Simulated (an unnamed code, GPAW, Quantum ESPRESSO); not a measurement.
# Effective band structure of SrMgAl4Si4 (Mg on 50 % of the Sr sites, one arrangement), part 8 of 8

Aim: the bands of SrMgAl4Si4 (Mg on 50 % of the Sr sites, one arrangement) unfolded onto the small cell's zone, to see what the second element does to them.

unnamed code, Quantum ESPRESSO 7.5 and GPAW 26.7.0; DFT, PBEsol, plane-wave PAW, default files, scalar-relativistic (the session's first sound run).

So far. Step 3 (Unfolding onto the small cell): The largest force component on a free atom is 0.008 eV/Å, so the atoms are at rest for these settings too. At the Fermi level the DOS is 3.10 states/eV a cell, and on the broadened curves Si 3p holds 52 % of the total there. Step 4 (The same cell in Quantum ESPRESSO): The run ends at a pressure of 0.25 GPa, with forces up to 0.016 eV/Å.

The structure was built from a prototype and need not be the compound's stable phase.

### 8. Other settings: kpoints.mp_grid.grid = [8, 8, 5]

This step: DFT, PBEsol, plane-wave PAW, default files, scalar-relativistic; changed: kpoints.mp_grid.grid = [8, 8, 5] (unnamed code).

Some settings are changed to see whether the read-outs move.

Input file input.yaml:

```yaml
crystal:
  lattice:
    - [-4.1235047686, 0.0, 6.9643702288]
    - [-4.1235047686, 0.0, -6.9643702288]
    - [4.1235047686, -7.1421197645, 0.0]
  atoms:
    - { symbol: Mg, position: [0.5, 0.5, 0.5] }
    - { symbol: Sr, position: [0.5, 0.5, 0.0] }
    - { symbol: Sr, position: [0.0, 0.0, 0.5] }
    - { symbol: Mg, position: [0.0, 0.0, 0.0] }
    - { symbol: Si, position: [0.459798406, 0.1984864367, 0.1709157389] }
    - { symbol: Si, position: [0.4672708927, 0.2109711742, 0.6607315973] }
    - { symbol: Si, position: [0.9672708927, 0.7109711742, 0.1607315973] }
    - { symbol: Si, position: [0.959798406, 0.6984864367, 0.6709157389] }
    - { symbol: Si, position: [0.5327291073, 0.7890288258, 0.3392684027] }
    - { symbol: Si, position: [0.540201594, 0.8015135633, 0.8290842611] }
    - { symbol: Si, position: [0.040201594, 0.3015135633, 0.3290842611] }
    - { symbol: Si, position: [0.0327291073, 0.2890288258, 0.8392684027] }
    - { symbol: Al, position: [0.6494827207, 0.014908513, 0.1676962466] }
    - { symbol: Al, position: [0.6461003622, 0.0220255346, 0.6659366711] }
    - { symbol: Al, position: [0.1461003622, 0.5220255346, 0.1659366711] }
    - { symbol: Al, position: [0.1494827207, 0.514908513, 0.6676962466] }
    - { symbol: Al, position: [0.3538996378, 0.9779744654, 0.3340633289] }
    - { symbol: Al, position: [0.3505172793, 0.985091487, 0.8323037534] }
    - { symbol: Al, position: [0.8505172793, 0.485091487, 0.3323037534] }
    - { symbol: Al, position: [0.8538996378, 0.4779744654, 0.8340633289] }
kpoints:
  mp_grid: { grid: [8, 8, 5] }
scf:
  occupations: { method: fermi_dirac, width: 0.05 }
  n_extra_bands: 22
hamiltonian:
  xc: pbesol
  pseudopotentials: { kind: paw }
output:
  forces: true
  stress: true
  eigenstates:
    kpoints:
      - [0.0, 0.0, 0.0]
      - [-0.125, -0.125, 0.0]
      - [-0.25, -0.25, 0.0]
      - [-0.375, -0.375, 0.0]
      - [-0.5, -0.5, 0.0]
      - [-0.4166665, -0.4166665, -0.333333]
      # [... 8 more points ...]
      - [0.0833335, 0.0833335, -0.333333]
      - [0.166667, 0.166667, 0.333334]
    e_range: [-9.0, 4.0]
    unfold: { supercell_matrix: [[-1, 0, 1], [-1, 0, -1], [0, -2, 0]] }
```

Command:

```bash
$ dft run input.yaml --threads 8 --pin off --max-ram 22528MiB --backend cpu --events-out ev --progress --plain --runs-dir out
```

Numbers of over 12 decimals in the logs are rounded to 6 here.

The program printed:

```text
[...]
Crystal: 20 atoms, lattice volume = 410.209 Å³
Basis set: ecut = 420 eV, 8029 PW (Γ), exchange–correlation on 120×120×120 points (8 copies of the dense FFT grid, shifted against one another)
Bands: 70, of which v1, the nominal top of the filled ones, is band 48 counted from 1 (47 counted from 0)
Symmetry: 4 space group operations
[...]
k-points: 162 of 320
[...]
SCF iter   1: F=—  HF=-19979.500566 eV  |F-HF|=—  |Δ(HF+E_count)|=         —  Δρ=2.60e-3  dr2=4.66e-2  ethr=1.77e-3  ⟨swp⟩=8.0  Hψ=61083  notcnv=0  defer=553
[...]
SCF iter   8: F=-19979.490879 eV  HF=-19979.490879 eV  |F-HF|=1.50e-8  |Δ(HF+E_count)|=   6.87e-9  Δρ=9.45e-7  dr2=1.91e-8  ethr=1.04e-10  ⟨swp⟩=12.9  Hψ=60937  notcnv=0
SCF 1 converged in 8 iterations: F = -19979.490879 eV  dr2 = 1.91e-8
[...]
SCF converged after 8 iterations
Free energy (F): -19979.490879 eV
[...]
Internal energy: -19979.465857 eV  (E = F + TS)
E sigma→0 (E₀):  -19979.478368 eV
Entropy (-TS):   -0.025022 eV (-1.251 meV/atom)
Fermi energy:    6.861699 eV
[...]
--- Forces (eV/Å), atoms counted from 1 ---
  atom   1  Mg     0.00000000    -0.00000000     0.00000000
  atom   2  Sr     0.00000000     0.00000000     0.00000000
  atom   3  Sr     0.00000000    -0.00000000     0.00000000
  atom   4  Mg     0.00000000     0.00000000     0.00000000
  atom   5  Si    -0.00588009     0.00312040     0.00484392
  atom   6  Si    -0.00425947    -0.00065618     0.00189108
  atom   7  Si    -0.00425947    -0.00065618     0.00189108
  atom   8  Si    -0.00588009     0.00312040     0.00484392
  atom   9  Si     0.00425947     0.00065618    -0.00189108
  atom  10  Si     0.00588009    -0.00312040    -0.00484392
  atom  11  Si     0.00588009    -0.00312040    -0.00484392
  atom  12  Si     0.00425947     0.00065618    -0.00189108
  atom  13  Al    -0.00420914     0.00384529     0.00835684
  atom  14  Al    -0.00012866     0.00096254     0.00497606
  atom  15  Al    -0.00012866     0.00096254     0.00497606
  atom  16  Al    -0.00420914     0.00384529     0.00835684
  atom  17  Al     0.00012866    -0.00096254    -0.00497606
  atom  18  Al     0.00420914    -0.00384529    -0.00835684
  atom  19  Al     0.00420914    -0.00384529    -0.00835684
  atom  20  Al     0.00012866    -0.00096254    -0.00497606
  max |Σ_I F_I| component: 2.82e-18 eV/Å
--- Stress (GPa, compression-positive) ---
       -0.376879       0.396499      -0.290653
        0.396499       0.193957       0.171174
       -0.290653       0.171176       1.264843
  P = ⅓ Tr σ = 0.3606 GPa (3.606 kbar)
--- Band table (eV; the first three rows and the last of 162) ---
  k-point 0: bands = [... 44 lower, 5.8907, 6.5177, 6.7459, 7.1425, 7.1702, 7.2988, 7.3422, 7.5137, ... 18 higher]
  k-point 1: bands = [... 44 lower, 5.9441, 6.3684, 6.6749, 6.8726, 6.9742, 7.7532, 7.8212, 7.9927, ... 18 higher]
  k-point 2: bands = [... 44 lower, 6.0916, 6.1862, 6.5609, 6.6539, 7.0803, 7.6820, 7.8287, 7.8786, ... 18 higher]
  k-point 161: bands = [... 44 lower, 5.2636, 5.3169, 6.0901, 6.3573, 7.4303, 7.6781, 7.7884, 7.9902, ... 18 higher]
```

Elapsed: 48 s, on 8 threads of Arm Neoverse V2, shared host; peak memory 3.7 GiB; 6.3 min of CPU time.

Numbers from this step:

```yaml
free_energy: -19979.4909 eV
energy_at_zero_smearing: -19979.4784 eV
smearing_term_ts: 0.02502 eV
fermi_energy: 6.862 eV
pressure: 0.3606 GPa
```

A(k,E), total over k along the path and E. Zero: Fermi level.

Values in eV⁻¹, 12 rows by 16 columns, each cell a mean:
```
2.95 3.10 1.82 1.29 1.14 1.07 2.22 2.24 2.92 2.31 1.35 1.96 1.01 0.54 0.88 0.59
2.30 1.50 1.28 1.13 1.01 0.33 1.13 2.29 2.34 2.47 2.57 1.48 1.16 0.71 1.31 1.34
1.60 1.07 0.48 0.50 0.83 0.53 0.40 0.57 1.26 1.20 0.97 1.17 1.40 1.93 1.73 1.33
2.34 1.61 1.15 0.83 0.25 0.15 0.14 0.78 2.10 2.14 1.80 0.73 0.56 0.96 0.43 0.12
1.71 1.30 1.13 1.17 0.48 0.20 0.62 1.34 1.54 2.22 1.98 1.60 1.16 1.61 1.23 1.00
0.39 1.21 1.57 1.41 1.56 1.79 1.45 0.97 0.55 0.37 0.49 1.46 2.05 1.66 1.54 1.06
0.13 0.46 0.45 1.05 1.12 0.86 0.97 1.07 0.40 0.10 1.10 1.32 0.83 0.53 0.75 0.81
0.05 0.37 1.16 0.87 1.05 0.79 1.58 0.68 0.07 0.32 0.37 0.59 0.98 0.33 0.39 0.93
0.56 0.78 0.84 0.71 1.11 1.99 0.94 0.77 0.64 0.50 0.11 0.06 0.47 1.01 1.13 1.66
0.38 0.13 0.14 0.58 0.42 0.12 0.12 0.09 0.30 0.16 0.03 0.03 0.11 0.58 0.68 0.24
0.07 0.11 0.40 0.45 0.42 0.29 0.68 0.21 0.08 0.05 0.02 0.04 0.11 0.44 0.61 0.32
0.83 0.80 0.55 0.96 1.33 1.47 0.44 0.71 0.83 0.61 0.09 0.30 0.78 0.89 1.14 1.52
```
Columns: k along the path (Å⁻¹) from 0 to 4.24 (not evenly spaced); rows upwards: E (eV) from -8.7 to 3.59.

Peaks of A(k,E) at the labelled points: for each region the eleven nearest the zero at most, each over 6 % of that point's highest, and the highest may be left out; weight and spread sum the levels within three half widths or 0.3 eV, so near peaks share levels. Peaks of the spectral function, the first 40 of 64 rows:

```csv
point,weight on,E (eV),A (1/eV),weight near the peak,rms spread of levels (eV)
Γ,total,-5.1,1.236,0.369,0
Γ,total,-1.26,6.284,2.031,0.031
Γ,total,-0.12,3.114,0.837,0
Γ,total,0.3,6.186,1.995,0.052
Γ,total,0.9,2.846,1.123,0.145
Γ,total,1.16,1.669,1.422,0.185
Γ,total,1.3,2.028,0.695,0.081
Γ,total,2.16,3.524,1.563,0.118
Γ,total,2.64,6.338,3.571,0.135
Γ,total,3.28,3.329,0.89,0
M,total,-8.66,3.22,0.999,0.001
M,total,-7.78,3.175,0.997,0.019
M,total,-5.8,3.261,1.012,0.006
M,total,-4.6,3.112,0.96,0
M,total,-3.12,3.09,0.917,0
M,total,-2.46,4.868,1.938,0.091
M,total,-1,3.368,1.093,0.052
M,total,-0.34,3.067,0.928,0
M,total,1.18,1.383,0.519,0.072
M,total,2.42,3.546,1.539,0.071
M,total,3.46,2.831,1.004,0.079
K,total,-4.64,3.442,0.997,0.03
K,total,-3.74,0.495,0.112,0
K,total,-2.92,1.423,0.342,0
K,total,-2.5,4.562,1.87,0.102
K,total,-2.28,3.273,2.385,0.148
K,total,-1.82,0.805,0.149,0
K,total,-1.38,0.51,0.121,0
K,total,0.66,2.103,0.652,0
K,total,1.66,0.575,0.164,0
K,total,2.76,0.561,0.187,0.065
K,total,3.38,1.774,0.619,0.091
A,total,-3.54,2.531,0.765,0
A,total,-2.96,2.533,0.869,0.046
A,total,-2.12,1.119,0.309,0
A,total,-1.02,6.422,2.054,0.024
A,total,-0.2,6.075,1.951,0.022
A,total,0.72,3.212,0.969,0
A,total,2.12,5.512,2.62,0.134
A,total,2.38,2.902,1.88,0.159
```

Levels are drawn here with a half width of 0.1 eV, so heights of A(k,E) don't compare between steps with other widths.

The free energy moves by 0.1 meV an atom against the base run.

### 9. One cell, several programs

Same cell, functional and SCF mesh; potentials, basis and cutoffs are each program's own. Levels count from each run's own zero.

```csv
quantity,unnamed code,QE,GPAW
level at Γ (eV),-0.11,-0.11,-0.11
level at Γ (eV),0.29,0.29,0.28
level at Γ (eV),0.31,0.32,0.31
level at Γ (eV),0.92,0.90,0.91
level at M (eV),-2.41,-2.42,-2.41
level at M (eV),-0.99,-1.00,-0.99
level at M (eV),-0.34,-0.34,-0.34
level at M (eV),2.40,2.40,2.40
level at K (eV),-2.50,-2.51,-2.50
level at K (eV),-2.28,-2.29,-2.29
level at K (eV),-2.14,-2.15,-2.15
level at K (eV),0.66,0.67,0.66
```

### 10. Summary of results

* least gap of the main run, on its meshes and path: under 0.05 eV or none
* weight of the stored levels near the edges (6 eV each way at most) held by levels of under half a state: 18 %, in 10.0 levels a point
* strongest listed peak within 13 eV of the zero, at 1486.7 eV: 7.8 eV binding, mostly Si 3s
* strongest listed peak within 13 eV of the zero, at 21.2 eV: 1.1 eV binding, mostly Si 3p

In SrMgAl4Si4 (Mg on 50 % of the Sr sites, one arrangement), 52 % of the unfolded weight of the stored levels near the edges (6 eV each way at most) lies in levels of weight 0.8 or more, which follow one band of the small cell, and 18 % in levels under 0.5; close or degenerate levels can share a band's weight without a visible splitting, and the cell has no clear gap on its mesh. At 21.2 eV the valence spectrum has its highest listed peaks within 10.8 eV at 1.1 eV (Si 3p), 4.3 eV (mixed, Si 3p leading) and 7.8 eV (Si 3s). At 1486.7 eV the valence spectrum has its highest listed peaks within 13 eV at 2.4 eV (mixed, Si 3p leading), 4.5 eV (mixed, Si 3s leading) and 7.8 eV (Si 3s), and the deeper Sr 4p line at 16.9 eV is higher still (without the spin–orbit splitting that a measurement shows). The shell named is the one with most of the intensity, cross sections included, not always the one with most states there. Over the 12 levels in this table, those of QE differ from the unnamed code's by 0.007 eV on average and 0.016 eV at most, matching each to the nearest level within 0.3 eV. Over the 12 levels in this table, those of GPAW differ from the unnamed code's by 0.004 eV on average and 0.010 eV at most, matching each to the nearest level within 0.3 eV. Point labels of the unfolded spectra are those of the small cell's ideal zone; band tables of other cells use their own zones, and a strained cell shifts the points a little. In an ordered cell, fractional weights come from the new period, which folds the small cell's bands onto each other and mixes them.

[Logs are printed without paths, hosts, clocks, repeated set-up lines and the standing remarks that a program may print on its own settings, such as how far it seeks lower states.]

[Hosts, paths, dates, database ids (printed as entryN), source tags and the programs' standing remarks are cut or masked in the printed files.]

[Maps of the electrostatic potential energy from the unnamed code leave out the sawtooth potential of an applied field or a dipole correction, so their vacuum need not be flat; work functions include it.]
